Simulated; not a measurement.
# Is Rh-Pt-Pt-Rh stack of (111) layers a stable metal?, part 2 of 3

Question: is the lattice of Rh-Pt-Pt-Rh stack of (111) layers stable, and if so, what are its coupling constant and resistivity?

DFT LDA, scalar-relativistic, plane waves, PAW; PAW set soft_1.

So far: Starting point; Rough relaxation; Relaxation.

## 4. Relaxing tightly for phonons

No force is left; the cell is relaxed once more with another smearing and tight thresholds.

input.yaml

```yaml
crystal:
  lattice:
    - [2.6538812649, 0.0, 0.0]
    - [-1.3269406324, 2.298328594, 0.0]
    - [0.0, 0.0, 37.3792790878]
  atoms:
    - { symbol: Rh, position: [0.0, 0.0, 0.1468434573] }
    - { symbol: Pt, position: [0.3333333333, 0.6666666667, 0.2063905769] }
    - { symbol: Pt, position: [0.6666666667, 0.3333333333, 0.2695319244] }
    - { symbol: Rh, position: [0.0, 0.0, 0.329079044] }
  periodic: [true, true, false]
kpoints:
  mp_grid: { grid: [12, 12, 1] }
hamiltonian:
  xc: lda
  pseudopotentials: { kind: paw, paw: { folder: soft_1 }, xc_functional: pbe }
scf:
  occupations: { method: methfessel_paxton, width: 0.2 }
output:
  forces: true
  stress: true
  eigenvalues: true
relax:
  adjacent_minimum: "off"
  f_tol: 0.001
  max_steps: 60
  cell: { stress_2d_tol: 0.002 }
```

Launch:

```
> dft run input.yaml --threads 4 --pin off --max-ram 12288MiB --backend cpu --events-out ev --progress --plain --runs-dir out
```

Numbers of over 12 decimals in the logs are rounded to 6 here.

What it wrote:

```text
[the first part of the log is left out]
  E_aug_tail   = 0.002115  (compensation charges beyond the density's cutoff)
  E_ewald      = 223224.674985
  E_core_change = 2.172780  (= ΣΔE_core)
  E_smearing   = -0.024058  (= −TS)
  E_closure    = -0.000000  (closes the sum)
  Σ components = -37047.625956   (vs F -37047.625956, Δ=0.00e0)
--- Forces (eV/Å), atoms counted from 1 ---
  atom   1  Rh    -0.00000000     0.00000000     0.00015758
  atom   2  Pt    -0.00000000    -0.00000000    -0.00009995
[...]
0.000000      -0.000000       0.000000
  P = ½ c Tr σ = 0.0010 N/m
--- Band table (eV; the first three rows and the last of 19) ---
[...]
--- Relaxed structure (3 steps of the walk, 2 accepted, 1 SCFs on fresh bases) ---
[...]
cell:  # Å, volume = 227.9703 Å³
    - [2.653740, -2.88660283624573e-11, 0]
    - [-1.326870, 2.298206, 0]
    - [0, 0, 37.3792790878]
  atoms:
    - { symbol: Rh, position: [0, 0, 0.146858] }
    - { symbol: Pt, position: [0.333333, 0.666667, 0.206408] }
    - { symbol: Pt, position: [0.666667, 0.333333, 0.269515] }
    - { symbol: Rh, position: [0, 0, 0.329064] }
```

Run time: 17 s. Hardware: 4 threads of Arm Neoverse V1, shared host; peak memory 0.64 GiB.

Little changed from the start: no atom moved by 0.005 Å and no cell edge by 0.1 %.

## 5. Phonons by linear response: q 2×2×1, k 8×8×1

Before any scattering is computed, the phonons show whether the structure is a minimum.

input.yaml

```yaml
crystal:
  lattice:
    - [2.6537400014, 0.0, 0.0]
    - [-1.3268700007, 2.2982062563, 0.0]
    - [0.0, 0.0, 37.3792790878]
  atoms:
    - { symbol: Rh, position: [0.0, 0.0, 0.146858459] }
    - { symbol: Pt, position: [0.3333333333, 0.6666666667, 0.2064075391] }
    - { symbol: Pt, position: [0.6666666667, 0.3333333333, 0.2695149622] }
    - { symbol: Rh, position: [0.0, 0.0, 0.3290640423] }
  periodic: [true, true, false]
kpoints:
  mp_grid: { grid: [8, 8, 1] }
hamiltonian:
  xc: lda
  pseudopotentials: { kind: paw, paw: { folder: soft_1 }, xc_functional: pbe }
scf:
  occupations: { method: methfessel_paxton, width: 0.2 }
output:
  eigenvalues: true
phonons:
  method: dfpt
  qmesh: [2, 2, 1]
  temperatures: { t_max: 1000, t_step: 50 }
  qpath:
    path:
      - [0.0, 0.0, 0.0]
      - [0.5, 0.0, 0.0]
      - [0.33333333, 0.33333333, 0.0]
      - [0.0, 0.0, 0.0]
    npoints: 10
```

What it wrote:

```text
Warning: crystal.symmetry: narrowed to the stabiliser of the run's FFT grids — unitary ops 12 → 6. A phonons.method: dfpt run fills in the rows of the dynamical matrix that it does not solve by its symmetry operations, which is exact only for operations that map its FFT grids onto themselves: filled in by any other, the frequencies could depend on the order in which like atoms are typed, or, by more than the grids' own error, on where the crystal sits among the grids' points. Excluded: 6 operations. The run can therefore solve more perturbations, solve them on more k-points, or both, and cost more. [rest of the remark cut]
[...]
Crystal: 4 atoms, lattice volume = 227.970 Å³
Basis set: ecut = 420 eV, 4547 PW (Γ), exchange–correlation on 36×36×500 points (8 copies of the dense FFT grid, shifted against one another)
Bands: 42, of which v1, the nominal top of the filled ones, is band 35 counted from 1 (34 counted from 0)
Symmetry: 12 space group operations
k-points: 10 of 64 (irreducible under 6 space group operations, time reversal used)
[...]
SCF iter   1: F=—  HF=-37050.137480 eV  |F-HF|=—  |Δ(HF+E_count)|=         —  Δρ=6.25e-2  dr2=2.72e1  ethr=3.10e-3  ⟨swp⟩=14.7  Hψ=3048  notcnv=0
[...]
SCF iter  14: F=-37047.650349 eV  HF=-37047.650349 eV  |F-HF|=5.24e-10  |Δ(HF+E_count)|=   1.90e-9  S|Δr|=    0.00e0  Δρ=3.68e-8  dr2=3.55e-12  ethr=1.00e-12  ⟨swp⟩=20.5  Hψ=3936  notcnv=0
SCF 1 converged in 14 iterations: F = -37047.650349 eV  dr2 = 3.55e-12
[...]
phonons: the bands overlap, so this run is a metal and interpolates without the dipole-dipole term. If the crystal is really an insulator or semiconductor, its LO-TO splitting is missing
NSCF: frozen V_eff on 10 k-points
WARN: eigensolver did not converge (k=0): 1 band(s) unlocked after 2 eigensolves, warm-restarted (20 sweeps on the last) at ethr=2.58e-12 eV (storage-precision floor; scheduled 1.00e-12 eV) (lowest unlocked band 41, counted from 0; max residual 2.61e-3 eV among the unlocked bands, 2.61e-3 eV over every band; other slots of this pass that fall short are told together in one closing line; warning suppressed until the next SCF loop or pass starts)
WARN: eigensolver did not converge in 9 slots of this pass, the one above among them; of largest residual over every band (k=1): 1 band(s) unlocked (lowest unlocked band 41, counted from 0; max residual 7.03e-3 eV among the unlocked bands, 7.03e-3 eV over every band); of lowest unlocked band (k=0): band 41
[...]
DFPT response loops at q = (0, 0, 0) (fractional): preconditioner auto → none (partly filled bands, converged f_vac=0.715); β = 0.50; Broyden in place of MSR1
[...]
SCF converged after 14 iterations
Stability not checked: this state was not tested for a lower state beside it, because cold or Methfessel-Paxton smearing, or corrected tetrahedra, fill the levels in a way that the test cannot read (fill_not_monotonic; see scf.lower_state_search)
Free energy (F): -37047.650349 eV
[...]
Internal energy: -37047.637653 eV  (E = F + TS)
E sigma→0 (E₀):  -37047.647175 eV
Entropy (-TS):   -0.012696 eV (-3.174 meV/atom)
Fermi energy:    -5.807285 eV
[...]
--- Band table (eV; the first three rows and the last of 10) ---
  k-point 0: bands = [... 31 lower, -7.2665, -7.2665, -6.8290, -6.8290, -6.0409, -5.7701, -5.7701, -5.5358, ... 3 higher]
  k-point 1: bands = [... 31 lower, -7.5523, -7.3457, -7.0813, -6.8464, -6.8444, -6.1554, -5.8004, -5.5348, ... 3 higher]
  k-point 2: bands = [... 31 lower, -7.6759, -7.3434, -6.7892, -6.5901, -6.4980, -5.8947, -5.5462, -5.1343, ... 3 higher]
  k-point 9: bands = [... 31 lower, -7.0681, -6.1460, -6.0545, -5.7666, -5.6810, -0.6662, -0.4874, 0.3102, ... 3 higher]
--- Phonons (Γ-DFPT): 8 representative perturbations + reference (Σ response iterations 49) ---
  ASR residual: 4.620e-4 → 0.000e0 eV/Å²; symmetrization residual: 1.608e-4 eV/Å²
  The last average, over the group as it would stand without the narrowing to the FFT grids, took up to 3.387e-5 eV/Å² of the zone centre's force constants
  ASR residual per site (eV/Å²): 1.95e-4 4.62e-4 3.94e-4 2.00e-4
  Γ frequencies (cm⁻¹): 0.00 0.00 0.00 32.84 32.84 77.92 77.92 90.80 98.49 98.49 179.33 198.18
--- Phonons (arbitrary-q DFPT): 2 irreducible q on the 2×2×1 mesh ---
  q = [0.0000, 0.0000, 0.0000] (star 1, of the zone-centre solve; hermiticity 2.47e-5, symmetrization 1.29e-12, taken by the last average 2.60e-6): -0.00 0.00 0.00 32.84 32.84 77.92 77.92 90.80 98.49 98.49 179.33 198.18
  q = [0.0000, -0.5000, 0.0000] (star 3, 12 solved perturbations on 21 of 64 k-point pairs; hermiticity 1.69e-6, symmetrization 3.94e-9, taken by the last average 8.90e-7): 81.81 87.32 129.55 130.37 134.73 142.95 147.40 155.57 196.12 203.97 227.89 234.31
  sum rule: each row above includes the acoustic sum rule's correction from the zone centre's row sums; it moved no ω² by more than (0.80 cm⁻¹)²
  mesh force constants: q→R imaginary residual 9.46e-18; ASR residual 4.620e-4 → 0.000e0 eV/Å²; symmetrization residual 2.487e-14 eV/Å²
  interpolated dispersion: 31 rows × 12 modes
  density of states and harmonic sums: on the 28×28×1 q-mesh, interpolated from the force constants of a 2×2×1 supercell (no non-analytic term)
  largest difference from the sums on the solved wave vectors: F 8.79e-2 eV, S 1.39e-4 and C_V 5.11e-5 eV/K
  zero-point energy: 0.104722 eV/cell   skipped modes (ω ≤ 0): 17, of them read as no rigid motion or as one in doubt: 14 (1.531e-1 modes/cell left out, lowest -18.88 cm⁻¹)   left out of the sums: 1.31e-2 of the cell's modes: C_V's classical limit lies that fraction below 3 k_B per atom; for a crystal, a wire or a layer, F and S can be off by more, and a phonons.interpolated_qmesh denser along its periods is the remedy for the sampling
```

Run time: 2.8 min. Hardware: 4 threads; peak memory 1 GiB; 11 min of CPU time.

This step gave:

```
share of imaginary modes in the plain interpolation between solved wavevectors : 0.0136
highest frequency, solved or plainly interpolated                              : 234.3 cm⁻¹
```

Solved on the 2×2×1 mesh alone; all other wavevectors are interpolated. Phonon branches along the path, in cm⁻¹:

```tsv
point	branch 1	branch 2	branch 3	branch 4	branch 9	branch 10	branch 11	branch 12
Γ	0	0	0	33	98	98	179	198
halfway	23	90	92	95	163	171	177	185
M	82	87	130	130	196	204	228	234
halfway	85	86	131	138	192	199	221	227
K	90	90	129	129	197	205	205	211
halfway	29	91	112	113	166	176	182	189
Γ	0	0	0	33	98	98	179	198
```

The modes has structure finer than the step of the table below, so its rows give means over 10 cm⁻¹, whole bins alone (the curve runs from -28.6 to 251 cm⁻¹). Peaks (cm⁻¹: height): Pt -16.3: 0.0106, 94.4: 0.0766, 136.6: 0.0433, 178.7: 0.0455, 213.9: 0.0544; Rh 94.4: 0.0422, 131.3: 0.0933, 147.1: 0.0868, 192.8: 0.0669.

Phonopy on the run's constants, 21x21x1 mesh, Gaussian sigma 2.0 cm⁻¹. Modes against wavenumber; means over each step; values in 1/cm⁻¹/cell:

```tsv
wavenumber (cm⁻¹)	Pt	Rh
-20	0.00561	0.00323
-10	0.00411	0.00224
0	0.00116	6.1e-4
10	0.00190	9.7e-4
20	0.00502	0.00251
30	0.00707	0.00372
40	0.00820	0.00497
50	0.0106	0.00655
60	0.0123	0.00791
70	0.0151	0.00919
80	0.0262	0.0196
90	0.0522	0.0324
100	0.0303	0.0243
110	0.0180	0.0240
120	0.0218	0.0296
130	0.0341	0.0763
140	0.0410	0.0751
150	0.0411	0.0671
160	0.0345	0.0313
170	0.0282	0.0281
180	0.0389	0.0518
190	0.0314	0.0616
200	0.0248	0.0301
210	0.0374	0.00322
220	0.0453	0.00244
230	0.0225	0.00104
240	0.00102	3.7e-5
```

No LO-TO term; unit eigenvectors of the mass-weighted matrix. Modes at Γ, with each element's share of the kinetic energy:

```tsv
mode	frequency (cm⁻¹)	symmetry	Rh %	Pt %
1	0.0	unnamed	35	65
2	0.0	unnamed	35	65
3	0.0	unnamed	35	65
4	32.8	Eg	69	31
5	32.8	Eg	69	31
6	77.9	Eu	65	35
7	77.9	Eu	65	35
8	90.8	A1g	55	45
9	98.5	Eg	31	69
10	98.5	Eg	31	69
11	179.3	A2u	65	35
12	198.2	A1g	45	55
```

Displacements in mode 4 (32.8 cm⁻¹), the largest set to 1:
```
Rh1  0.00 -1.00  0.00
Pt2  0.00 -0.48  0.00
Pt3  0.00  0.48  0.00
Rh4  0.00  1.00  0.00
```

Displacements in mode 6 (77.9 cm⁻¹), the largest set to 1:
```
Rh1  0.07  1.00  0.00
Pt2 -0.04 -0.53  0.00
Pt3 -0.04 -0.53  0.00
Rh4  0.07  1.00  0.00
```

Among the solved wavevectors the lowest mode, translations apart, is 32.8 cm⁻¹, so these are real on this k mesh.

## 6. Coupling and resistivity: q 2×2×1, k 8×8×1, scattering 12×12×1

The cheapest meshes give a first estimate and the cost of a run.

input.yaml: that of step 5 with these lines changed.

```diff
@@ -31 +31,6 @@
     npoints: 10
+  electrical_resistivity:
+    mesh: [12, 12, 1]
+    temperatures: [20.0, 50.0, 77.0, 100.0, 150.0, 200.0, 300.0, 400.0, 600.0, 800.0]
+  superconductivity: { mesh: [12, 12, 1], eliashberg_equations: false }
+  electron_occupations: "off"
```

What it wrote:

```text
[the first part of the log is left out]
  E_nonlocal   = 1033.552661
  E_hartree    = 233882.453014
  E_xc         = -862.698348
  E_vxc        = -1047.018043  (∫ρ·V_xc dr)
  E_paw        = -25375.491448  (= ΣΔE_a)
  E_vpaw       = -1233.833348  (= ΣTr[D̂ρ^β])
  E_aug_tail   = 0.002114  (compensation charges beyond the density's cutoff)
  E_ewald      = 223224.674941
  E_core_change = 2.172780  (= ΣΔE_core)
  E_smearing   = -0.012696  (= −TS)
  E_closure    = -0.000000  (closes the sum)
  Σ components = -37047.650349   (vs F -37047.650349, Δ=0.00e0)
--- Band table (eV; the first three rows and the last of 10) ---
  k-point 0: bands = ["-104.8470", "-104.8335", "-84.0841", "-84.0841", "-58.9723", "-58.7547", "-58.6436", "-58.6436", "-58.6194", "-58.6194", "-51.8671", "-51.8668", "-51.7521", "-51.7521", "-51.7521", "-51.7521", "-16.0024", "-14.5363", "-12.1929", "-12.0885", "-10.3098", "-9.9222", "-9.9222", "-9.7945", "-9.7945", "-9.4287", "-8.4936", "-8.4936", "-8.4595", "-8.3793", "-8.3793", "-7.2665", "-7.2665", "-6.8290", "-6.8290", "-6.0409", "-5.7701", "-5.7701", "-5.5358", "-5.5358", "-5.2944", "-0.2633"]
  k-point 1: bands = ["-104.8405", "-104.8279", "-84.0710", "-84.0710", "-58.9550", "-58.7646", "-58.7168", "-58.7049", "-58.6662", "-58.6389", "-51.8545", "-51.8543", "-51.8480", "-51.8480", "-51.7750", "-51.7750", "-15.3865", "-13.9179", "-11.7919", "-11.6523", "-10.3780", "-10.2624", "-10.2381", "-9.4280", "-9.4063", "-9.3448", "-9.1019", "-8.7746", "-8.4496", "-8.2736", "-8.0102", "-7.5523", "-7.3457", "-7.0813", "-6.8464", "-6.8444", "-6.1554", "-5.8004", "-5.5348", "-4.4940", "-3.2658", "0.1271"]
  k-point 2: bands = ["-104.8245", "-104.8145", "-84.0392", "-84.0392", "-58.9515", "-58.9411", "-58.8721", "-58.7352", "-58.7199", "-58.6864", "-52.0776", "-52.0775", "-51.8299", "-51.8299", "-51.8227", "-51.8226", "-13.9936", "-12.8679", "-11.6455", "-11.2042", "-11.0987", "-10.5131", "-10.2300", "-9.6284", "-9.3460", "-8.7850", "-8.6760", "-8.1404", "-8.0107", "-7.9739", "-7.9496", "-7.6759", "-7.3434", "-6.7892", "-6.5901", "-6.4980", "-5.8947", "-5.5462", "-5.1343", "-3.1202", "-0.9180", "1.1854"]
  k-point 9: bands = ["-104.7952", "-104.7934", "-83.9844", "-83.9844", "-59.1290", "-59.1040", "-58.9764", "-58.9436", "-58.7782", "-58.7506", "-52.2799", "-52.2799", "-52.1087", "-52.1086", "-51.7690", "-51.7689", "-12.0424", "-11.8327", "-11.5367", "-11.1184", "-10.9919", "-10.5029", "-10.3243", "-9.5793", "-9.5006", "-8.7629", "-8.6725", "-8.3394", "-7.9123", "-7.7767", "-7.0953", "-7.0681", "-6.1460", "-6.0545", "-5.7666", "-5.6810", "-0.6662", "-0.4874", "0.3102", "1.3097", "2.2440", "2.3865"]
--- Phonons (Γ-DFPT): 8 representative perturbations + reference (Σ response iterations 49) ---
  ASR residual: 3.745e-5 → 0.000e0 eV/Å²; symmetrization residual: 2.691e-7 eV/Å²
  The last average, over the group as it would stand without the narrowing to the FFT grids, took up to 2.370e-7 eV/Å² of the zone centre's force constants
  ASR residual per site (eV/Å²): 3.70e-5 3.63e-5 3.62e-5 3.74e-5
  Γ frequencies (cm⁻¹): 0.00 0.00 0.00 32.84 32.84 77.92 77.92 90.81 98.49 98.49 179.33 198.18
--- Phonons (arbitrary-q DFPT): 2 irreducible q on the 2×2×1 mesh ---
  q = [0.0000, 0.0000, 0.0000] (star 1, of the zone-centre solve; hermiticity 4.13e-8, symmetrization 1.29e-12, taken by the last average 1.82e-8): -0.00 -0.00 0.00 32.84 32.84 77.92 77.92 90.81 98.49 98.49 179.33 198.18
  q = [0.0000, -0.5000, 0.0000] (star 3, 12 solved perturbations on 21 of 64 k-point pairs; hermiticity 3.71e-8, symmetrization 1.96e-10, taken by the last average 6.67e-9): 81.81 87.33 129.55 130.37 134.74 142.95 147.40 155.57 196.12 203.97 227.89 234.31
  sum rule: each row above includes the acoustic sum rule's correction from the zone centre's row sums; it moved no ω² by more than (0.31 cm⁻¹)²
  mesh force constants: q→R imaginary residual 9.46e-18; ASR residual 3.745e-5 → 0.000e0 eV/Å²; symmetrization residual 2.842e-14 eV/Å²
  interpolated dispersion: 31 rows × 12 modes
  density of states and harmonic sums: on the 28×28×1 q-mesh, interpolated from the force constants of a 2×2×1 supercell (no non-analytic term)
  largest difference from the sums on the solved wave vectors: F 8.79e-2 eV, S 1.39e-4 and C_V 5.11e-5 eV/K
  zero-point energy: 0.104723 eV/cell   skipped modes (ω ≤ 0): 17, of them read as no rigid motion or as one in doubt: 14 (1.531e-1 modes/cell left out, lowest -18.88 cm⁻¹)   left out of the sums: 1.31e-2 of the cell's modes: C_V's classical limit lies that fraction below 3 k_B per atom; for a crystal, a wire or a layer, F and S can be off by more, and a phonons.interpolated_qmesh denser along its periods is the remedy for the sampling
Error: electrical resistivity: the mode of lowest frequency at the wavevector [0.0833, 0.0833, 0.0000] is imaginary, -18.11 cm⁻¹ (written negative): every mode at the wavevectors of the force constants' own supercell is real, and this one is interpolated between them; take force constants of more repeats (phonons.supercell, under dfpt phonons.qmesh), or, with a block electrical_resistivity or superconductivity, name a file of force constants under which the crystal is stable (phonons.electron_phonon_force_constants)
The harmonic force constants that this run solved are whole in <dir>
```

Run time: 2.9 min. Hardware: 4 threads; peak memory 1 GiB.

The run ended with an error.

The program's message: “electrical resistivity: the mode of lowest frequency at the wavevector [0.0833, 0.0833, 0.0000] is imaginary, -18.11 cm⁻¹ (written negative): every mode at the wavevectors of the force constants' own …”

The run stops because a mode is imaginary on the scattering mesh, where no scattering rate is defined; denser k meshes, other smearings and, between solved wavevectors, finer q meshes show whether the instability is real.

(Part 2 of 3 ends here.)

[Logs are printed without paths, hosts, clocks, repeated set-up lines and the standing remarks that a program may print on its own settings, such as how far it seeks lower states.]

[Hosts, paths, dates, database ids (printed as entryN), source tags and the programs' standing remarks are cut or masked in the printed files.]
